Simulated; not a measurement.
Computed results, one entry a study.

## A hypothetical structure for CaGa2GeSe4

It takes space group I-42m (No. 121, tetragonal). Conventional cell: a = 7.530 Å, b = 7.530 Å, c = 7.183 Å, α = 90.00°, β = 90.00°, γ = 90.00°. Nearest to Se lie 1 Ge at 2.41 Å and 2 Ca at 2.92 to 3.66 Å and 4 Ga at 3.10 to 3.51 Å. Nearest to Ge lie 4 Se at 2.41 Å. Nearest to Ga lie 4 Se at 3.10 Å. Nearest to Ca lie 8 Se at 2.92 to 3.66 Å and 2 Ge at 3.59 Å. Farther neighbours and most contacts between anions are not listed.

```xyz
8
Lattice="-3.7650 3.7650 3.5917 3.7650 -3.7650 3.5917 3.7650 3.7650 -3.5917" Properties=species:S:1:pos:R:3 pbc="T T T"
Se   -1.3801    1.3801    1.4144
Se    2.3848    2.3848    2.1774
Se    1.3801   -1.3801    1.4144
Se    1.3801    1.3801    5.7691
Ge    0.0000    0.0000    0.0000
Ga    3.7650    0.0000    0.0000
Ga    0.0000    3.7650    0.0000
Ca    0.0000    0.0000    3.5917
```

```yaml
method: DFT, PBE, plane-wave PAW, files of the set soft_1, scalar-relativistic, no spin, cell and ions relaxed at zero pressure; PAW set soft_1 (and 1 further level or step)
program: unnamed code
settings_of_one_run: cutoff 420 eV, 5×5×5 k-mesh, Fermi-Dirac occupations, smearing width 0.05 eV, PAW set soft 1
cost: 2 runs, 66 s in all on 4 threads of Arm Neoverse V2, shared host (the runs of this entry)
space_group_relaxed: I-42m
conventional_cell: a = 7.530, b = 7.530, c = 7.183 Å; α = 90.0°, β = 90.0°, γ = 90.0°
volume_per_atom: 25.46 Å³ (guess 28.68)
```

CaGa2GeSe4 relaxes to I-42m with a = 7.530, b = 7.530 and c = 7.183 Å. The guessed volume was 13 % too large.

[Logs are printed without paths, hosts, clocks, repeated set-up lines and the standing remarks that a program may print on its own settings, such as how far it seeks lower states.]

[Hosts, paths, dates, database ids (printed as entryN), source tags and the programs' standing remarks are cut or masked in the printed files.]
